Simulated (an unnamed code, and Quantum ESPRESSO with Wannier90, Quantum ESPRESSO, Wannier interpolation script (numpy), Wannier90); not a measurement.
# Do two codes agree on the Hall response of free-standing triangular Fe monolayer, spacing 2.52 A?

The same cell of free-standing triangular Fe monolayer, spacing 2.52 A goes through two programs. Which numbers are robust?

Program: unnamed code, and Quantum ESPRESSO with Wannier90. Level of theory: PBEsol, plane waves, spinors with spin–orbit coupling; Wannier interpolation. Results are calculated unless marked as measured.

Most raw output is cut from this account.

## 1. Starting point

The cell holds 1 atom: 1 Fe. Cell: a = 2.520 Å, b = 2.520 Å, c = 14.000 Å, α = 90.0°, β = 90.0°, γ = 120.0°. model lattice. Vacuum lies along c.

 

## 2. Self-consistent run, the unnamed code

Without spin–orbit coupling the anomalous Hall conductivity of a collinear magnet vanishes, so the run uses two-component states. It also sets the energy scale for the windows of the Wannier step. With the coupling on, the direction of the moments lowers the symmetry and decides which components may be finite. A path through the zone is solved too, as a test for the model.

Starting order: parallel moments, majority spin along (0.00, 0.00, 1.00).

input.yaml reads:

```yaml
crystal:
  lattice:
    - [2.52, 0.0, 0.0]
    - [-1.26, 2.182384, 0.0]
    - [0.0, 0.0, 14.0]
  atoms:
    - { symbol: Fe, position: [0.0, 0.0, 0.5], spin: 2.8, spin_axis: [0.0, 0.0, 1.0] }
kpoints:
  mp_grid: { grid: [9, 9, 1] }
  band_path:
    path:
      - [0.0, 0.0, 0.0]
      - [0.5000000015, -2.0e-09, 0.0]
      - [0.3333333343, 0.3333333303, 0.0]
      - [0.0, 0.0, 0.0]
    npoints: 15
scf:
  occupations: { method: fermi_dirac, width: 0.05 }
  n_extra_bands: 12
  max_iter: 120
hamiltonian:
  xc: pbesol
  pseudopotentials: { kind: nc_fr }
magnetization:
  noncollinear: true
  spin_orbit: true
basis:
  ecutwfc: 980.0
output:
  write_bands: true
  eigenvalues: true
checkpoint:
  write: ck
```

On the command line:

```
> dft run input.yaml --threads 2 --pin off --max-ram 6144MiB --backend cpu --events-out ev --progress --plain --runs-dir out
```

Run time: 25 s. Hardware: 2 threads of Arm Neoverse V2, shared host; peak memory 0.64 GiB.

Numbers from this step:

```yaml
fermi_energy: -1.086 eV
magnetization: 2.921 μB
```

The run ends ferromagnetic, in the typed pattern.

The cutoff lies under the one recommended for these potentials, to save time; total energies need not be converged at it.

## 3. Wannier functions

Hall sums need up to millions of k-points, far too many to solve directly. Wannier functions carry the Hamiltonian from a coarse mesh to any point. States in the frozen window are kept exactly on the mesh, and the wide outer window gives the s and p orbitals states to project on.

Trial orbitals: Fe 4s, Fe 4p and Fe 3d (18 spinor functions). The windows are counted from the Fermi energy of the run before: outer to 38.0 eV above it, frozen to 3.0 eV.

input.yaml, the sections that differ from step 2:

```yaml
kpoints:
  mp_grid: { grid: [9, 9, 1] }
checkpoint:
  read: ck
  post_process_only: true
output:
  wannier:
    kmesh: [6, 6, 1]
    projections:
      - { species: Fe, l: s, shell: 4 }
      - { species: Fe, l: p, shell: 4 }
      - { species: Fe, l: d, shell: 3 }
    seedname: w
    disentanglement: { window: [-7.26, 36.91], frozen_window: [-7.26, 1.91] }
# crystal, scf, hamiltonian, magnetization, basis: as in step 2
```

Wall time 87 s (2 threads); peak memory 1.1 GiB; 2.8 min of CPU time.

The run wrote the overlaps, projections and energies for the next step.

## 4. Sums over the zone

The Berry curvature peaks sharply where spin–orbit coupling splits states near the Fermi energy, so the sum is repeated on finer meshes, and a temperature smooths the occupation step.

A script picks the subspace from the projections, lowers the spread by a short descent, and takes spin and orbital operators from the orthonormalised projections. Pairs of states closer than 0.02 eV are damped in the spin and orbital sums (the key broadening serves the optics alone). Meshes are rounded to multiples of the Wannier mesh, and the results are averaged over the point group, which imposes its zeros and equalities. The tops of the windows are set anew from the energies on the Wannier mesh. The cell holds 14.0 Å along the normal, vacuum included. Logs give S/cm of that cell; tables and results give the sheet's conductance, and components with a current or field along the normal have no meaning. The axis is that of the majority spin, which the programs print as a positive magnetization.

berry.in reads:

```
seed = w
model = projections
fermi_energy = -1.08603
temperature = 300
threads = 2
electrons = 8
moments = -0.000 -0.000 2.767
meshes = 72 72 1  162 162 1  240 240 1
reduce_mesh = true
outer_window = -7.26 36.80
frozen_window = -7.26 1.91
subspace_iterations = 15
spread_steps = 150
start = atomic
broadening = 0.2
plane = -0.5 -0.5 -0.0  1 0 0  0 1 0
plane_points = 61
node_window = 0.2
node_mesh = 14
tight_binding_limit = true
bands_file = bands.tsv
path = 0 0 0  0.5 -2e-09 0  0.33333333 0.33333333 0  0 0 0
check_window = 1.5
```

On the command line:

```
> python berry.py berry.in
```

Wall time 8.8 s (2 threads); peak memory 0.28 GiB; 13 s of CPU time.

Counting electrons on the dense mesh moves the Fermi energy by -22 meV from the typed one; the mesh and smearing of the self-consistent run and the miss of the model all enter. All sums of the script use the moved value.

The model follows the run's bands within 1.5 eV of the Fermi energy to 28 meV r.m.s. and 235 meV at worst, inside the 50 and 400 meV that were set as limits.

On the meshes from coarse to fine the Hall conductance at 300 K reads -1.116, -1.136 and -1.090 e²/h. The last step changes it by about 4 %.

On the meshes from coarse to fine the spin Hall component z:xy at 300 K reads -0.426, -0.462 and -0.455 (hbar/e) e²/h. The last step changes it by about 1 %, so at the Fermi energy the sum has settled for this model.

T = 300 K, mesh [240, 240, 1]. Table of anomalous Hall conductivity, xy by shift of the Fermi energy, zero at the neutral filling:

shift of the Fermi energy (eV), anomalous Hall conductivity, xy (e²/h) and a bar from the least value:
```
    -1.50      -0.20 ############################
    -1.35      -0.69 #####################
    -1.20      -0.31 ##########################
    -1.05      -0.57 #######################
    -0.95      -1.55 #########
    -0.80      -2.22 
    -0.65      -1.33 ############
    -0.50      -0.25 ###########################
    -0.35      -0.27 ###########################
    -0.20      -0.32 ##########################
    -0.05      -0.83 ###################
     0.00      -1.09 ################
     0.05      -0.89 ##################
     0.20      -0.58 #######################
     0.35      -1.03 ################
     0.50      -0.64 ######################
     0.65      -0.75 ####################
     0.80      -0.22 ############################
     0.95      -0.20 ############################
     1.05      -0.47 ########################
     1.20      -0.30 ###########################
     1.35      -0.42 #########################
     1.50      -0.05 ##############################
```

T = 300 K, mesh [240, 240, 1]. The spin Hall conductivity, z:xy by shift of the Fermi energy, zero at the neutral filling:

| shift of the Fermi energy (eV) | spin Hall conductivity, z:xy ((hbar/e) e²/h) |
| --- | --- |
| -1.50 | 0.139 |
| -1.40 | 0.249 |
| -1.30 | 0.281 |
| -1.20 | 0.057 |
| -1.10 | 0.03 |
| -1.00 | -0.066 |
| -0.90 | -0.361 |
| -0.80 | 0.568 |
| -0.65 | 0.533 |
| -0.55 | 0.503 |
| -0.45 | 0.257 |
| -0.35 | 0.081 |
| -0.25 | 0.017 |
| -0.15 | -0.055 |
| -0.05 | -0.296 |
| 0.00 | -0.455 |
| 0.05 | -0.408 |
| 0.15 | -0.177 |
| 0.25 | -0.168 |
| 0.35 | -0.4 |
| 0.45 | -0.351 |
| 0.55 | -0.132 |
| 0.65 | 0.045 |
| 0.80 | -0.029 |
| 0.90 | -0.031 |
| 1.00 | -0.035 |
| 1.10 | -0.05 |
| 1.20 | -0.08 |
| 1.30 | -0.139 |
| 1.40 | -0.112 |
| 1.50 | -0.012 |

## 5. SCF on spinors, Quantum ESPRESSO

The second program starts from the same cell and the same pattern of moments (typed as fractions of the valence charge, somewhat larger).

Starting order: parallel moments, majority spin along (0.00, 0.00, 1.00).

scf.in reads:

```
&control
  calculation = 'scf', prefix = 'w', outdir = './tmp', pseudo_dir = './pseudo'
/
&system
  ibrav = 0, nat = 1, ntyp = 1
  ecutwfc = 77
  occupations = 'smearing', smearing = 'fd', degauss = 0.003675
  nbnd = 29
  noncolin = .true., lspinorb = .true.
  starting_magnetization(1) = 0.262, angle1(1) = 0.0000, angle2(1) = 0.0000
/
&electrons
  conv_thr = 1e-09, mixing_beta = 0.4, mixing_mode = 'plain', electron_maxstep = 100
/
CELL_PARAMETERS angstrom
 2.52000000 0.00000000 0.00000000
 -1.26000000 2.18238400 0.00000000
 0.00000000 0.00000000 14.00000000
ATOMIC_SPECIES
 Fe 1.0 Fe.upf
ATOMIC_POSITIONS crystal
 Fe 0.00000000 0.00000000 0.50000000
K_POINTS automatic
 9 9 1 0 0 0
```

On the command line:

```
> OMP_NUM_THREADS=1 mpirun -n 2 pw.x -nk 2 -in scf.in > scf.out
```

Numbers from this step:

```
Fermi energy           : -1.084 eV
magnetization          : 0, 0, 2.92 μB
absolute magnetization : 2.98 μB
```

The run ends ferromagnetic, in the typed pattern.

## 6. States on the Wannier mesh

This interface needs every point of a uniform mesh, without symmetry, and many empty states for the outer window.

nscf.in reads:

```
&control
  calculation = 'nscf', prefix = 'w', outdir = './tmp', pseudo_dir = './pseudo', verbosity = 'low'
/
&system
  ibrav = 0, nat = 1, ntyp = 1
  ecutwfc = 77
  occupations = 'smearing', smearing = 'fd', degauss = 0.003675
  nbnd = 89
  noncolin = .true., lspinorb = .true.
  starting_magnetization(1) = 0.262, angle1(1) = 0.0000, angle2(1) = 0.0000
  nosym = .true., noinv = .true.
/
&electrons
  conv_thr = 1e-09, mixing_beta = 0.4, mixing_mode = 'plain', electron_maxstep = 100, diago_full_acc = .true.
/
CELL_PARAMETERS angstrom
 2.52000000 0.00000000 0.00000000
 -1.26000000 2.18238400 0.00000000
 0.00000000 0.00000000 14.00000000
ATOMIC_SPECIES
 Fe 1.0 Fe.upf
ATOMIC_POSITIONS crystal
 Fe 0.00000000 0.00000000 0.50000000
K_POINTS crystal
36
 0.0000000000 0.0000000000 0.0000000000 0.02777778
 0.0000000000 0.1666666667 0.0000000000 0.02777778
 0.0000000000 0.3333333333 0.0000000000 0.02777778
 ... (the rest of the uniform mesh)
```

On the command line:

```
> OMP_NUM_THREADS=1 mpirun -n 2 pw.x -nk 2 -in nscf.in > nscf.out
```

## 7. Overlaps, projections and spin matrices

Overlaps between neighbouring points give spreads and the position operator; the spin matrices serve the spin current.

pw2wan.in reads:

```
&inputpp
  outdir = './tmp', prefix = 'w', seedname = 'w'
  write_mmn = .true., write_amn = .true., write_spn = .true., spn_formatted = .true.
/
```

On the command line:

```
> OMP_NUM_THREADS=1 mpirun -n 2 pw2wannier90.x -in pw2wan.in > pw2wannier90.out
```

## 8. Wannier90

The subspace is chosen for smoothness across the zone with the frozen states kept; with no localisation steps the functions are the projections of the trial orbitals on that subspace.

w.win reads:

```
num_wann = 18
num_bands = 81
exclude_bands = 1-8
dis_win_max = 32.04
dis_froz_max = 1.92
dis_num_iter = 100
dis_conv_tol = 1e-7
dis_mix_ratio = 0.8
num_iter = 0
conv_tol = 1e-6
conv_window = 4
num_print_cycles = 50
guiding_centres = true
spinors = true
spn_formatted = true
write_u_matrices = true
begin projections
f=0.000000,0.000000,0.500000:s;p;d
end projections
begin unit_cell_cart
ang
 2.52000000 0.00000000 0.00000000
 -1.26000000 2.18238400 0.00000000
 0.00000000 0.00000000 14.00000000
end unit_cell_cart
begin atoms_frac
Fe 0.00000000 0.00000000 0.50000000
end atoms_frac
mp_grid = 6 6 1
begin kpoints
 0.0000000000 0.0000000000 0.0000000000
 0.0000000000 0.1666666667 0.0000000000
 0.0000000000 0.3333333333 0.0000000000
 ... (the rest of the uniform mesh)
end kpoints
```

On the command line:

```
> OMP_NUM_THREADS=1 mpirun -n 2 wannier90.x w > wannier90.out
```

This step gave:

| Property | Result |
| --- | --- |
| gauge-invariant spread | 13.53 Å² |
| diagonal spread | 6.05e-5 Å² |
| off-diagonal spread | 10.07 Å² |
| total spread | 23.61 Å² |

Interpolated by postw90 (geninterp) along a path through the zone, the model misses the run's bands near the Fermi energy by 40 meV r.m.s. (311 meV at most).

## 9. Berry-phase sums

The same sums are made on Wannier90's model.

A script takes Wannier90's subspace and gauge as they are, with no iterations of its own, and reads the exact spin matrices. Pairs of states closer than 0.02 eV are damped in the spin and orbital sums (the key broadening serves the optics alone). Meshes are rounded to multiples of the Wannier mesh, and the results are averaged over the point group, which imposes its zeros and equalities. The key l_leaves_out drops the listed p shells from the orbital operator. The cell holds 14.0 Å along the normal, vacuum included. Logs give S/cm of that cell; tables and results give the sheet's conductance, and components with a current or field along the normal have no meaning. The axis is that of the majority spin, which the programs print as a positive magnetization.

berry.in reads:

```
seed = w
model = wannier90
reduce_mesh = true
fermi_energy = -1.08416
temperature = 300
threads = 2
electrons = 8
moments = -0.000 0.000 2.855
meshes = 72 72 1  162 162 1  240 240 1
outer_window = -7.31 32.04
frozen_window = -7.31 1.92
l_leaves_out = 2  # p shells of the metals
broadening = 0.2
plane = -0.5 -0.5 -0.0  1 0 0  0 1 0
plane_points = 61
node_window = 0.2
node_mesh = 14
```

On the command line:

```
> python berry.py berry.in
```

Wall time 5.4 s (2 threads); peak memory 0.2 GiB.

The model follows the run's bands within 1.5 eV of the Fermi energy to 40 meV r.m.s. and 311 meV at worst, inside the 50 and 400 meV that were set as limits.

On the meshes from coarse to fine the Hall conductance at 300 K reads -0.943, -1.024 and -1.076 e²/h. The last step changes it by about 5 %, in the same direction as the step before and not much less, so it is still drifting.

On the meshes from coarse to fine the spin Hall component z:xy at 300 K reads -0.361, -0.389 and -0.387 (hbar/e) e²/h. The last step changes it by under 1 %, so at the Fermi energy the sum has settled for this model.

## 10. Side by side

Potentials: norm-conserving in the unnamed code, norm-conserving in Quantum ESPRESSO (the same PseudoDojo files). Cutoffs 980 and 1047.6 eV, self-consistent meshes 9×9×1 and 9×9×1, smearing 0.05 and 0.05 eV.

```
                                              quantity  unnamed  Quantum ESPRESSO
                          Hall conductivity, xy (e²/h)    -1.09            -1.076
                spin Hall conductivity ((hbar/e) e²/h)   -0.455            -0.387
miss along the path near the Fermi energy, r.m.s. (eV)  0.02812            0.0405
```

The runs together. The anomalous Hall conductivity by shift of the Fermi energy, zero at the neutral filling:

```csv
shift of the Fermi energy (eV),unnamed code (e²/h),Quantum ESPRESSO (e²/h)
-1.50,-0.203,-0.381
-1.35,-0.691,-0.811
-1.20,-0.311,-0.332
-1.05,-0.567,-0.629
-0.95,-1.55,-1.75
-0.80,-2.22,-2.31
-0.65,-1.33,-1.10
-0.50,-0.248,-0.253
-0.35,-0.272,-0.267
-0.20,-0.322,-0.315
-0.05,-0.826,-0.858
0.00,-1.09,-1.07
0.05,-0.894,-0.927
0.20,-0.581,-0.67
0.35,-1.03,-1.07
0.50,-0.64,-0.592
0.65,-0.748,-0.72
0.80,-0.222,-0.209
0.95,-0.204,-0.206
1.05,-0.469,-0.453
1.20,-0.3,-0.269
1.35,-0.423,-0.232
1.50,-0.046,-0.049
```

## 11. A check by hand

The log gives -297.6 S/cm for a cell 14.00 Å high. A sheet's conductance is that value times the height: -297.6 S/cm × 14.00×10⁻⁸ cm = -4.167×10⁻⁵ S. One quantum is e²/h = 3.874×10⁻⁵ S, so the sheet carries -1.076 e²/h, whatever the vacuum.

## 12. Outcome

| Property | Result |
| --- | --- |
| Hall conductivity, xy, the unnamed code | -1.09 e²/h |
| Hall conductivity, xy, Quantum ESPRESSO | -1.076 e²/h |
| spin Hall conductivity, the unnamed code | -0.455 (hbar/e) e²/h |
| spin Hall conductivity, Quantum ESPRESSO | -0.387 (hbar/e) e²/h |

**Reading.** The Hall conductivities, -1.09 and -1.08, differ by 1.3 % of the larger, which lies inside the last mesh step of the sums (0.052), so no difference between the programs is shown. The spin Hall conductivities, -0.455 and -0.387, differ by 15 % of the larger. A shift of the Fermi energy by ±0.1 eV moves the largest component of the unnamed-code model between -1.09 and -0.518 e²/h, so doping, disorder or another functional can change it much. Leaving out the off-diagonal position elements (the tight-binding limit) moves the Hall vector by 2.5 %. Over the scan the two curves (xy) lie furthest apart at a shift of -1.45 eV (0.083 against -0.494), which is 24 % of the larger curve's peak. Both models are summed by one script on like meshes, so this tests the states and the Wannier functions, not the sum. The spin operators differ too: projected for the unnamed code, exact for Quantum ESPRESSO. The self-consistent runs give net moments of 2.92 and 2.92 μB a cell. In the results only the spin Hall component with the spin along the moments is given; where spin–orbit splittings are small, it also hangs on the damping of close pairs (0.02 eV here). Only the intrinsic part is computed; wherever there are carriers, scattering adds side-jump and skew parts of either sign. The typed magnetic state was kept; it was not shown to be the lowest, and a real sample may order otherwise. The atoms were not relaxed.

[Logs and program files are shortened in this print: banners, set-up blocks, solver, clock and traceback lines can be left out without a mark of their own.]

[Logs are printed without paths, hosts, clocks, repeated set-up lines and the standing remarks that a program may print on its own settings, such as how far it seeks lower states.]

[Hosts, paths, dates, database ids (printed as entryN), source tags and the programs' standing remarks are cut or masked in the printed files.]

[Where a cell is said to come from a database of computed structures, the database is the Materials Project.]

[Lattice constants of own cells that a recipe calls measured were typed without a cited source.]

[This study's Quantum ESPRESSO runs used version 7.5.]
